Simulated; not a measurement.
# The potential step between two gates: 1T-MnSe2 bilayer, AA

Two oppositely charged gates put a neutral stack in a displacement field D. The voltage between them is D/ε₀ times an electrical distance, shorter than the real one because the stack screens.

How it was computed: unnamed code, plane waves with PAW datasets (the program's set soft_2), LDA; isolated slab, charged sheets 6 Å from the outer atoms behind model barriers, atoms held. Voltages count from the uncharged case.

```tsv
run	D/ε₀ (V/nm)	step in an electron's potential, upper less lower gate (eV)
run 1	−3.619	−3.496
run 2	−1.810	−1.749
run 3	0.000	0.000
run 4	1.810	1.749
run 5	3.619	3.496
run 6	5.428	?
```

Q: Estimate the withheld value from the rows shown.

A least-squares line through the 5 rows shown has slope 0.9661 and intercept 0.0000; no row lies more than 0.001 eV off it. The size of the slope, 0.966 nm, is the electrical distance; the sheets are 2.054 nm apart, and screening reaches beyond the outer atoms. At 5.428 it gives 0.9661 × 5.428 + 0.0000 = 5.244 eV, beyond the rows fitted. Rounding and scatter of the rows alone allow about ±0.001 eV there.

The run itself gives 5.242 eV: a miss of −0.002 eV, or 0.0 % of the value. Screening stays linear to within 1 % over this range.

**Limits.** The gates are model sheets, not atoms.

Wall times in the study that this comes from, which may hold more runs than are used here (LDA, spin-polarised, MnSe2, 6 atoms, cutoff 420 eV), all on 4 threads of Arm Neoverse V1, shared host:

| run | k-mesh | runs | wall time |
| --- | --- | --- | --- |
| cell relaxation | 12×12×1 | 1 | 3.1 min |
| SCF, bands and DOS | 24×24×1 | 3 | 5.7 to 6.4 min each |
| SCF and bands | 24×24×1 | 3 | 6.1 to 6.2 min each |

[Logs are printed without paths, hosts, clocks, repeated set-up lines and the standing remarks that a program may print on its own settings, such as how far it seeks lower states.]
